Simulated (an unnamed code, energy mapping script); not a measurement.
# CrBr2 in a distorted CdI2 structure: exchange couplings from total energies, part 2 of 3

Wanted: the magnetic order of CrBr2 in a distorted CdI2 structure, its couplings and an estimate of its ordering temperature, by PBE+U (4.55 eV).

PBE with U = 4.55 eV on Cr d, ortho-atomic projectors; plane waves, U on orthogonalised atomic orbitals unless named otherwise, collinear spin, no spin–orbit coupling.

So far. Step 4 (Parallel start in cell A (6 atoms)): The run ends ferromagnetic.

## Step 5: Compensated +− start in cell A (6 atoms)

This order reverses 4 of the 4 neighbours at 3.81 Å, 0 of the 2 neighbours at 3.98 Å and 0 of the 2 neighbours at 6.16 Å, counted for an average magnetic atom.

File input.yaml:

```yaml
crystal:
  lattice:
    - [1.991282667, -3.448942757, 0.0]
    - [0.088252738, 0.050953628, 6.15533772]
    - [-5.623909053, -3.247021887, -0.10697314]
  atoms:
    - { symbol: Cr, position: [0.5, 0.0, 0.5], spin: 3.0 }
    - { symbol: Cr, position: [0.0, 0.0, 0.0], spin: -3.0 }
    - { symbol: Br, position: [0.0, 0.245491848, 0.324337329] }
    - { symbol: Br, position: [0.5, 0.245491848, 0.824337329] }
    - { symbol: Br, position: [0.5, 0.754508152, 0.175662671] }
    - { symbol: Br, position: [0.0, 0.754508152, 0.675662671] }
magnetization:
  spin_polarized: true
kpoints:
  mp_grid: { grid: [7, 4, 4] }
hamiltonian:
  xc: pbe
  hubbard:
    sites:
      - { species: Cr, l: d, u_eff: 4.55 }
      - { site: 0, l: d, u_eff: 4.55, starting_ns: [{ spin: up, occupation_matrix: cr1_major }, { spin: down, occupation_matrix: cr1_minor }] }
      - { site: 1, l: d, u_eff: 4.55, starting_ns: [{ spin: up, occupation_matrix: cr1_minor }, { spin: down, occupation_matrix: cr1_major }] }
    projectors: ortho-atomic
    occupation_matrices:
      cr1_major:
        matrix:
          - [0.994, -0.01, -0.006, -0.004, -0.007]
          - [-0.01, 0.651, -0.197, -0.138, -0.24]
          - [-0.006, -0.197, 0.879, -0.081, -0.138]
          - [-0.004, -0.138, -0.081, 0.939, -0.096]
          - [-0.007, -0.24, -0.138, -0.096, 0.828]
      cr1_minor:
        matrix:
          - [0.026, 0.005, 0.003, -0.001, -0.002]
          - [0.005, 0.092, 0.018, 0.014, 0.049]
          - [0.003, 0.018, 0.071, 0.033, 0.014]
          - [-0.001, 0.014, 0.033, 0.054, 0.006]
          - [-0.002, 0.049, 0.014, 0.006, 0.061]
scf:
  occupations: { method: fermi_dirac, width: 0.03 }
output:
  eigenvalues: true
  write_density: true
  write_potential: true
  elf: true
  volumetric_format: npy
```

Launch:

```sh
$ dft run input.yaml --threads 4 --pin off --max-ram 8192MiB --backend cpu --events-out ev --progress --plain --runs-dir out
```

Numbers of over 12 decimals in the logs are rounded to 6 here.

Log:

```text
[...]
Crystal: 6 atoms, lattice volume = 159.148 Å³
Basis set: ecut = 420 eV, 3131 PW (Γ)
Bands: 38, of which v1, the nominal top of the filled ones, is band 28 counted from 1 (27 counted from 0)
Symmetry: 2 space group operations
k-points: 58 of 112
[...]
Starting moments: Σ|m| = 6 μB on 2 of 6 sites
[...]
the translation (0.5, 0, 0.5) carries every atom to within crystal.symmetry.tolerance of an atom of its element with the starting moment reversed, but both spin channels are solved: the dense FFT box has an odd point count along it
SCF iter   1: F=—  HF=-17889.976869 eV  |F-HF|=—  |Δ(HF+E_count)|=         —  Δρ=4.88e-2 (↑4.88e-2 ↓4.88e-2)  dr2=1.26e1  dr2_m=1.95e0  M=-0.000 μB ∫|m|=8.576 μB  β_m=1.00  ethr=3.10e-3  ⟨swp⟩=6.8  Hψ=19167  notcnv=0  defer=32
[...]
SCF iter  14: F=-17889.105418 eV  HF=-17889.105418 eV  |F-HF|=8.16e-9  |Δ(HF+E_count)|=   3.01e-8  Δρ=1.75e-6 (↑1.75e-6 ↓1.69e-6)  dr2=1.68e-8  dr2_m=1.62e-9  M=-0.000 μB ∫|m|=8.453 μB  ethr=1.06e-11  ⟨swp⟩=1.6  Hψ=13026  notcnv=0
SCF 1 converged in 14 iterations: F = -17889.105418 eV  dr2 = 1.68e-8
[...]
SCF converged after 14 iterations
[...]
Magnetization: -0.0000 μB (28.0000 up, 28.0000 down)
Absolute magnetization: 8.4454 μB (∫|ρ↑−ρ↓|, with the PAW one-centre terms)
[...]
Per-site moments (μB) at R_I (Å): [(3.599790, 1.052577), (-3.599790, 1.052577), (0.020020, 1.052577), (-0.020025, 1.052577), (-0.020025, 1.052577), (0.020020, 1.052577)]
Free energy (F): -17889.105418 eV
[...]
Internal energy: -17889.105418 eV  (E = F + TS)
E sigma→0 (E₀):  -17889.105418 eV
Fermi energy:    5.510486 eV
[...]
--- Specified on-site occupations, and those of the state reported ---
  electrons in the specified blocks: 9.1900 specified, 9.1973 found
[...]
--- Band table (eV; the first three rows and the last of 116) ---
  k-point 0 ↑: bands = [... 24 lower, 3.5641, 3.6944, 3.8957, 4.6924, 6.6219, 8.3673, 9.1744, 9.5275, ... 6 higher]
  k-point 1 ↑: bands = [... 24 lower, 3.3643, 3.5688, 3.8259, 4.7456, 6.5253, 8.7551, 9.3272, 9.6587, ... 6 higher]
  k-point 2 ↑: bands = [... 24 lower, 3.3876, 3.5067, 3.5776, 4.7942, 6.4648, 8.7809, 9.6411, 9.8131, ... 6 higher]
  k-point 57 ↓: bands = [... 24 lower, 2.8798, 3.1328, 3.2520, 4.5239, 6.5911, 9.0915, 9.4390, 9.6346, ... 6 higher]
Occupation matrices written to <dir>
```

Run time: 34 s. Hardware: 4 threads of Arm Neoverse V1, shared host; peak memory 0.91 GiB; 2 min of CPU time.

Spin moment in the sphere by atom:

```tsv
atom	spin moment in the sphere (μB)
Cr1	3.60
Cr2	-3.60
Br3	0.02
Br4	-0.02
Br5	-0.02
Br6	0.02
```

The run ends antiferromagnetic, 6.20 meV a magnetic atom below the parallel order of its cell.

Spin density in the bc plane at fractional x = 0.000, with atoms of Cr and Br within 0.2 Å of it.

Ten even steps from '_' (-4.8 e/Å³) to '@' (0.0 e/Å³), each cell a mean:
```
::**@@@@@@@@@@@@@@@@@@@@@@@@@@%%++
%%%%@@@@@@@@@@@@@@@@@@@@@@@@@@@@@@
@@@@@@@@@@@@@@@@@@@@@@@@@@@@@@@@@@
@@@@@@@@@@@@@@@@@@@@@@@@@@@@@@@@@@
@@@@@@@@@@@@@@@@@@@@@@@@@@@@@@@@@@
@@@@@@@@@@@@@@@@@@@@@@@@@@@@@@@@@@
@@@@@@@@@@@@@@@@@@@@@@@@@@@@@@@@@@
@@@@@@@@@@@@@@@@@@@@@@@@@@@@@@@@@@
@@@@@@@@@@@@@@@@@@@@@@@@@@@@@@@@@@
@@@@@@@@@@@@@@@@@@@@@@@@@@@@@@@@@@
@@@@@@@@@@@@@@@@@@@@@@@@@@@@@@@@@@
@@@@@@@@@@@@@@@@@@@@@@@@@@@@@@@@@@
@@@@@@@@@@@@@@@@@@@@@@@@@@@@@@@@@@
@@@@@@@@@@@@@@@@@@@@@@@@@@@@@@@@@@
@@@@@@@@@@@@@@@@@@@@@@@@@@@@@@@@@@
**@@@@@@@@@@@@@@@@@@@@@@@@@@@@@@**
__++%%@@@@@@@@@@@@@@@@@@@@@@@@##::
```
Columns run along b (6.2 Å), rows up along c (6.5 Å). Atoms in or near the plane, at fractional coordinates: Cr at (0.00, 0.00), Br at (0.25, 0.32), Br at (0.75, 0.68).

ELF in the bc plane at fractional x = 0.000, with atoms of Cr and Br within 0.2 Å of it. It is the smooth field of the valence electrons, not physical close to the nuclei.

Ten even steps from '0' (0.00) to '9' (0.93), each cell a mean:
```
97310000000011158
63100000002454213
11000000026888841
10000000158987985
20000000279821586
20000000389600487
10000000169844886
01245430037888873
13788874003677631
26887897300122100
48830499500000000
48710299610000001
47864798400000001
15899986200000001
21367753000000013
84112210000000137
98410000000001269
```
Columns run along b (6.2 Å), rows up along c (6.5 Å). Atoms in or near the plane, at fractional coordinates: Cr at (0.00, 0.00), Br at (0.25, 0.32), Br at (0.75, 0.68).

## Step 6: Parallel start in cell B (6 atoms)

A new cell needs its own zero of energy.

This run holds the same structure in another cell (a 3.983 → 3.809 Å, c 6.495 → 6.799 Å, α 91.9 → 90.9°, β 90.0 → 93.0°, γ 90.0 → 91.6°).

File input.yaml:

```yaml
crystal:
  lattice:
    - [3.80759586, -0.100960435, 0.05348657]
    - [-0.088252738, -0.050953628, -6.15533772]
    - [-0.174969474, 6.796925079, 0.05348657]
  atoms:
    - { symbol: Cr, position: [0.0, 0.0, 0.0], spin: 3.0 }
    - { symbol: Cr, position: [0.5, 0.0, 0.5], spin: 3.0 }
    - { symbol: Br, position: [0.013494006, 0.754508152, 0.337831336] }
    - { symbol: Br, position: [0.513494006, 0.754508152, 0.837831336] }
    - { symbol: Br, position: [0.486505994, 0.245491848, 0.162168664] }
    - { symbol: Br, position: [0.986505994, 0.245491848, 0.662168664] }
magnetization:
  spin_polarized: true
kpoints:
  mp_grid: { grid: [7, 4, 4] }
hamiltonian:
  xc: pbe
  hubbard:
    sites:
      - { species: Cr, l: d, u_eff: 4.55 }
      - { site: 0, l: d, u_eff: 4.55, starting_ns: [{ spin: up, occupation_matrix: cr1_major }, { spin: down, occupation_matrix: cr1_minor }] }
      - { site: 1, l: d, u_eff: 4.55, starting_ns: [{ spin: up, occupation_matrix: cr1_major }, { spin: down, occupation_matrix: cr1_minor }] }
    projectors: ortho-atomic
    occupation_matrices:
      cr1_major:
        matrix:
          - [0.994, -0.01, -0.006, -0.004, -0.007]
          - [-0.01, 0.651, -0.197, -0.138, -0.24]
          - [-0.006, -0.197, 0.879, -0.081, -0.138]
          - [-0.004, -0.138, -0.081, 0.939, -0.096]
          - [-0.007, -0.24, -0.138, -0.096, 0.828]
      cr1_minor:
        matrix:
          - [0.026, 0.005, 0.003, -0.001, -0.002]
          - [0.005, 0.092, 0.018, 0.014, 0.049]
          - [0.003, 0.018, 0.071, 0.033, 0.014]
          - [-0.001, 0.014, 0.033, 0.054, 0.006]
          - [-0.002, 0.049, 0.014, 0.006, 0.061]
scf:
  occupations: { method: fermi_dirac, width: 0.03 }
output:
  eigenvalues: true
```

Log:

```text
[...]
Crystal: 6 atoms, lattice volume = 159.148 Å³
Basis set: ecut = 420 eV, 3135 PW (Γ)
Bands: 38, of which v1, the nominal top of the filled ones, is band 28 counted from 1 (27 counted from 0)
Symmetry: 4 space group operations
[...]
k-points: 58 of 112
[...]
Starting moments: Σ|m| = 6 μB on 2 of 6 sites
[...]
k-point 0 ↑: bands = [... 24 lower, 2.6646, 2.8520, 2.8826, 3.5793, 3.7020, 3.9095, 4.7454, 4.8926, ... 6 higher]
  k-point 1 ↑: bands = [... 24 lower, 2.6722, 2.7993, 3.0967, 3.3792, 3.5715, 3.7897, 4.7380, 4.7391, ... 6 higher]
  k-point 2 ↑: bands = [... 24 lower, 3.1089, 3.1089, 3.1959, 3.1959, 3.4173, 3.4173, 4.6955, 4.6955, ... 6 higher]
  k-point 57 ↓: bands = [... 24 lower, 9.0996, 9.1630, 9.2553, 9.5783, 9.9692, 10.0629, 10.1026, 10.3282, ... 6 higher]
Occupation matrices written to <dir>
[key lines of the parts left out:]
SCF converged after 14 iterations
Magnetization: 8.0000 μB (32.0000 up, 24.0000 down)
Free energy (F): -17889.093023 eV
Fermi energy:    5.605462 eV
```

Run time: 29 s. Hardware: 4 threads; peak memory 0.87 GiB.

The run ends ferromagnetic. For each magnetic atom its energy differs from the parallel run of the first cell by 0.00 meV, an error that one common reference would have brought in.

## Step 7: Compensated +− start in cell B (6 atoms)

This order reverses 2 of the 4 neighbours at 3.81 Å, 2 of the 2 neighbours at 3.98 Å and 0 of the 2 neighbours at 6.16 Å, counted for an average magnetic atom.

Edit input.yaml of step 6 so:

```diff
@@ -7,3 +7,3 @@
     - { symbol: Cr, position: [0.0, 0.0, 0.0], spin: 3.0 }
-    - { symbol: Cr, position: [0.5, 0.0, 0.5], spin: 3.0 }
+    - { symbol: Cr, position: [0.5, 0.0, 0.5], spin: -3.0 }
     - { symbol: Br, position: [0.013494006, 0.754508152, 0.337831336] }
@@ -22,3 +22,3 @@
       - { site: 0, l: d, u_eff: 4.55, starting_ns: [{ spin: up, occupation_matrix: cr1_major }, { spin: down, occupation_matrix: cr1_minor }] }
-      - { site: 1, l: d, u_eff: 4.55, starting_ns: [{ spin: up, occupation_matrix: cr1_major }, { spin: down, occupation_matrix: cr1_minor }] }
+      - { site: 1, l: d, u_eff: 4.55, starting_ns: [{ spin: up, occupation_matrix: cr1_minor }, { spin: down, occupation_matrix: cr1_major }] }
     projectors: ortho-atomic
```

Log:

```text
[...]
Crystal: 6 atoms, lattice volume = 159.148 Å³
Basis set: ecut = 420 eV, 3135 PW (Γ)
Bands: 38, of which v1, the nominal top of the filled ones, is band 28 counted from 1 (27 counted from 0)
Symmetry: 2 space group operations
[...]
k-points: 58 of 112
[...]
Starting moments: Σ|m| = 6 μB on 2 of 6 sites
[...]
k-point 0 ↑: bands = [... 24 lower, 3.5659, 3.6977, 3.8984, 4.7337, 6.6197, 8.4780, 9.0995, 9.1717, ... 6 higher]
  k-point 1 ↑: bands = [... 24 lower, 3.3020, 3.5289, 3.7931, 4.7010, 6.6350, 8.9726, 9.1333, 9.2356, ... 6 higher]
  k-point 2 ↑: bands = [... 24 lower, 3.2579, 3.4239, 3.5527, 4.6920, 6.6441, 9.0852, 9.1409, 9.7878, ... 6 higher]
  k-point 57 ↓: bands = [... 24 lower, 2.7914, 3.1265, 3.4613, 4.4142, 6.6354, 9.1418, 9.4232, 9.8629, ... 6 higher]
Occupation matrices written to <dir>
[key lines of the parts left out:]
SCF converged after 13 iterations
Magnetization: 0.0000 μB (28.0000 up, 28.0000 down)
Free energy (F): -17889.083828 eV
Fermi energy:    5.545646 eV
```

It took 22 s on 4 threads; peak memory 0.88 GiB; 78 s of CPU time.

The run ends antiferromagnetic, 4.60 meV a magnetic atom above the parallel order of its cell.

## Step 8: Parallel start in cell C (6 atoms)

A new cell needs its own zero of energy.

This run holds the same structure in another cell (a 3.809 → 3.983 Å, b 6.156 → 6.495 Å, c 6.799 → 7.148 Å, α 90.9 → 115.2°, β 93.0 → 106.2°, γ 91.6 → 90.0°).

File input.yaml:

```yaml
crystal:
  lattice:
    - [1.991282667, -3.448942757, 0.0]
    - [5.623909053, 3.247021887, 0.10697314]
    - [-3.719343122, 0.151914063, 6.10185115]
  atoms:
    - { symbol: Cr, position: [0.0, 0.0, 0.0], spin: 3.0 }
    - { symbol: Cr, position: [0.5, 0.5, 0.0], spin: 3.0 }
    - { symbol: Br, position: [0.622745924, 0.298408595, 0.245491848] }
    - { symbol: Br, position: [0.122745924, 0.798408595, 0.245491848] }
    - { symbol: Br, position: [0.377254076, 0.701591405, 0.754508152] }
    - { symbol: Br, position: [0.877254076, 0.201591405, 0.754508152] }
magnetization:
  spin_polarized: true
kpoints:
  mp_grid: { grid: [7, 5, 7] }
hamiltonian:
  xc: pbe
  hubbard:
    sites:
      - { species: Cr, l: d, u_eff: 4.55 }
      - { site: 0, l: d, u_eff: 4.55, starting_ns: [{ spin: up, occupation_matrix: cr1_major }, { spin: down, occupation_matrix: cr1_minor }] }
      - { site: 1, l: d, u_eff: 4.55, starting_ns: [{ spin: up, occupation_matrix: cr1_major }, { spin: down, occupation_matrix: cr1_minor }] }
    projectors: ortho-atomic
    occupation_matrices:
      cr1_major:
        matrix:
          - [0.994, -0.01, -0.006, -0.004, -0.007]
          - [-0.01, 0.651, -0.197, -0.138, -0.24]
          - [-0.006, -0.197, 0.879, -0.081, -0.138]
          - [-0.004, -0.138, -0.081, 0.939, -0.096]
          - [-0.007, -0.24, -0.138, -0.096, 0.828]
      cr1_minor:
        matrix:
          - [0.026, 0.005, 0.003, -0.001, -0.002]
          - [0.005, 0.092, 0.018, 0.014, 0.049]
          - [0.003, 0.018, 0.071, 0.033, 0.014]
          - [-0.001, 0.014, 0.033, 0.054, 0.006]
          - [-0.002, 0.049, 0.014, 0.006, 0.061]
scf:
  occupations: { method: fermi_dirac, width: 0.03 }
output:
  eigenvalues: true
```

Log:

```text
[...]
Crystal: 6 atoms, lattice volume = 159.148 Å³
Basis set: ecut = 420 eV, 3123 PW (Γ)
Bands: 38, of which v1, the nominal top of the filled ones, is band 28 counted from 1 (27 counted from 0)
Symmetry: 4 space group operations
k-points: 123 of 245
[...]
Starting moments: Σ|m| = 6 μB on 2 of 6 sites
[...]
k-point 0 ↑: bands = [... 24 lower, 2.7304, 2.8332, 2.8826, 3.5793, 3.7020, 3.9095, 4.6769, 4.8925, ... 6 higher]
  k-point 1 ↑: bands = [... 24 lower, 2.5208, 2.8707, 2.9740, 3.5257, 3.6756, 3.7299, 4.7284, 4.9221, ... 6 higher]
  k-point 2 ↑: bands = [... 24 lower, 2.3542, 2.7991, 3.0662, 3.2180, 3.5680, 3.6200, 4.8409, 4.9849, ... 6 higher]
  k-point 122 ↓: bands = [... 24 lower, 8.9939, 9.1156, 9.2355, 9.3763, 9.9447, 9.9976, 10.4177, 10.5182, ... 6 higher]
Occupation matrices written to <dir>
[key lines of the parts left out:]
SCF converged after 14 iterations
Magnetization: 8.0000 μB (32.0000 up, 24.0000 down)
Free energy (F): -17889.092920 eV
Fermi energy:    5.599411 eV
```

The job ended after 56 s (4 threads; peak memory 1.4 GiB).

The run ends ferromagnetic. For each magnetic atom its energy differs from the parallel run of the first cell by 0.05 meV, an error that one common reference would have brought in.

## Step 9: Order 6: compensated +−, cell C of 6 atoms

This order reverses 4 of the 4 neighbours at 3.81 Å, 0 of the 2 neighbours at 3.98 Å and 2 of the 2 neighbours at 6.16 Å, counted for an average magnetic atom.

Edit input.yaml of step 8 so:

```diff
@@ -7,3 +7,3 @@
     - { symbol: Cr, position: [0.0, 0.0, 0.0], spin: 3.0 }
-    - { symbol: Cr, position: [0.5, 0.5, 0.0], spin: 3.0 }
+    - { symbol: Cr, position: [0.5, 0.5, 0.0], spin: -3.0 }
     - { symbol: Br, position: [0.622745924, 0.298408595, 0.245491848] }
@@ -22,3 +22,3 @@
       - { site: 0, l: d, u_eff: 4.55, starting_ns: [{ spin: up, occupation_matrix: cr1_major }, { spin: down, occupation_matrix: cr1_minor }] }
-      - { site: 1, l: d, u_eff: 4.55, starting_ns: [{ spin: up, occupation_matrix: cr1_major }, { spin: down, occupation_matrix: cr1_minor }] }
+      - { site: 1, l: d, u_eff: 4.55, starting_ns: [{ spin: up, occupation_matrix: cr1_minor }, { spin: down, occupation_matrix: cr1_major }] }
     projectors: ortho-atomic
```

Log:

```text
[...]
Crystal: 6 atoms, lattice volume = 159.148 Å³
Basis set: ecut = 420 eV, 3123 PW (Γ)
Bands: 38, of which v1, the nominal top of the filled ones, is band 28 counted from 1 (27 counted from 0)
Symmetry: 2 space group operations
k-points: 123 of 245
[...]
Starting moments: Σ|m| = 6 μB on 2 of 6 sites
[...]
k-point 0 ↑: bands = [... 24 lower, 3.5636, 3.6939, 3.8951, 4.5809, 6.6339, 8.4427, 9.1617, 9.6929, ... 6 higher]
  k-point 1 ↑: bands = [... 24 lower, 3.5037, 3.6701, 3.7173, 4.6183, 6.6524, 8.6071, 9.1875, 9.6747, ... 6 higher]
  k-point 2 ↑: bands = [... 24 lower, 3.4042, 3.5581, 3.6180, 4.6988, 6.6789, 8.8448, 9.2562, 9.6413, ... 6 higher]
  k-point 122 ↓: bands = [... 24 lower, 2.9282, 3.0843, 3.3058, 4.6431, 6.5130, 9.0556, 9.5164, 9.6398, ... 6 higher]
Occupation matrices written to <dir>
[key lines of the parts left out:]
SCF converged after 14 iterations
Magnetization: -0.0000 μB (28.0000 up, 28.0000 down)
Free energy (F): -17889.107116 eV
Fermi energy:    5.520676 eV
```

It took 56 s on 4 threads; peak memory 1.4 GiB.

The run ends antiferromagnetic, 7.10 meV a magnetic atom below the parallel order of its cell.

## Step 10: Order 7: parallel, cell D of 6 atoms

A new cell needs its own zero of energy.

This run holds the same structure in another cell (a 3.983 → 3.809 Å, b 6.495 → 3.809 Å, c 7.148 → 12.312 Å, α 115.2 → 88.4°, β 106.2 → 88.4°, γ 90.0 → 63.0°).

File input.yaml:

```yaml
crystal:
  lattice:
    - [3.80759586, -0.100960435, 0.05348657]
    - [1.816313193, 3.347982322, 0.05348657]
    - [0.176505476, 0.101907256, 12.31067544]
  atoms:
    - { symbol: Cr, position: [0.0, 0.0, 0.0], spin: 3.0 }
    - { symbol: Cr, position: [0.0, 0.0, 0.5], spin: 3.0 }
    - { symbol: Br, position: [0.675662671, 0.675662671, 0.122745924] }
    - { symbol: Br, position: [0.675662671, 0.675662671, 0.622745924] }
    - { symbol: Br, position: [0.324337329, 0.324337329, 0.377254076] }
    - { symbol: Br, position: [0.324337329, 0.324337329, 0.877254076] }
magnetization:
  spin_polarized: true
kpoints:
  mp_grid: { grid: [8, 8, 2] }
hamiltonian:
  xc: pbe
  hubbard:
    sites:
      - { species: Cr, l: d, u_eff: 4.55 }
      - { site: 0, l: d, u_eff: 4.55, starting_ns: [{ spin: up, occupation_matrix: cr1_major }, { spin: down, occupation_matrix: cr1_minor }] }
      - { site: 1, l: d, u_eff: 4.55, starting_ns: [{ spin: up, occupation_matrix: cr1_major }, { spin: down, occupation_matrix: cr1_minor }] }
    projectors: ortho-atomic
    occupation_matrices:
      cr1_major:
        matrix:
          - [0.994, -0.01, -0.006, -0.004, -0.007]
          - [-0.01, 0.651, -0.197, -0.138, -0.24]
          - [-0.006, -0.197, 0.879, -0.081, -0.138]
          - [-0.004, -0.138, -0.081, 0.939, -0.096]
          - [-0.007, -0.24, -0.138, -0.096, 0.828]
      cr1_minor:
        matrix:
          - [0.026, 0.005, 0.003, -0.001, -0.002]
          - [0.005, 0.092, 0.018, 0.014, 0.049]
          - [0.003, 0.018, 0.071, 0.033, 0.014]
          - [-0.001, 0.014, 0.033, 0.054, 0.006]
          - [-0.002, 0.049, 0.014, 0.006, 0.061]
scf:
  occupations: { method: fermi_dirac, width: 0.03 }
output:
  eigenvalues: true
```

Log:

```text
[...]
Crystal: 6 atoms, lattice volume = 159.148 Å³
Basis set: ecut = 420 eV, 3145 PW (Γ)
Bands: 38, of which v1, the nominal top of the filled ones, is band 28 counted from 1 (27 counted from 0)
Symmetry: 4 space group operations
k-points: 68 of 128
[...]
Starting moments: Σ|m| = 6 μB on 2 of 6 sites
[...]
k-point 0 ↑: bands = [... 24 lower, 3.0146, 3.5120, 3.5726, 3.5793, 3.7020, 3.9095, 4.8925, 5.0391, ... 6 higher]
  k-point 1 ↑: bands = [... 24 lower, 3.3095, 3.3095, 3.5897, 3.5897, 3.6342, 3.6342, 4.9689, 4.9689, ... 6 higher]
  k-point 2 ↑: bands = [... 24 lower, 2.7260, 3.3792, 3.5255, 3.5715, 3.7447, 3.7897, 4.6632, 4.7391, ... 6 higher]
  k-point 67 ↓: bands = [... 24 lower, 9.0917, 9.0917, 9.4522, 9.4522, 9.9621, 9.9621, 10.1251, 10.1251, ... 6 higher]
Occupation matrices written to <dir>
[key lines of the parts left out:]
SCF converged after 14 iterations
Magnetization: 8.0000 μB (32.0000 up, 24.0000 down)
Free energy (F): -17889.092992 eV
Fermi energy:    5.596147 eV
```

Wall time 32 s (4 threads); peak memory 0.93 GiB; 1.9 min of CPU time.

The run ends ferromagnetic. For each magnetic atom its energy differs from the parallel run of the first cell by 0.01 meV, an error that one common reference would have brought in.

(Continued in part 3 of 3.)

[Logs and program files are shortened in this print: banners, set-up blocks, solver, clock and traceback lines can be left out without a mark of their own.]

[Logs are printed without paths, hosts, clocks, repeated set-up lines and the standing remarks that a program may print on its own settings, such as how far it seeks lower states.]

[Hosts, paths, dates, database ids (printed as entryN), source tags and the programs' standing remarks are cut or masked in the printed files.]

[Where a cell is said to come from a database of computed structures, the database is the Materials Project.]
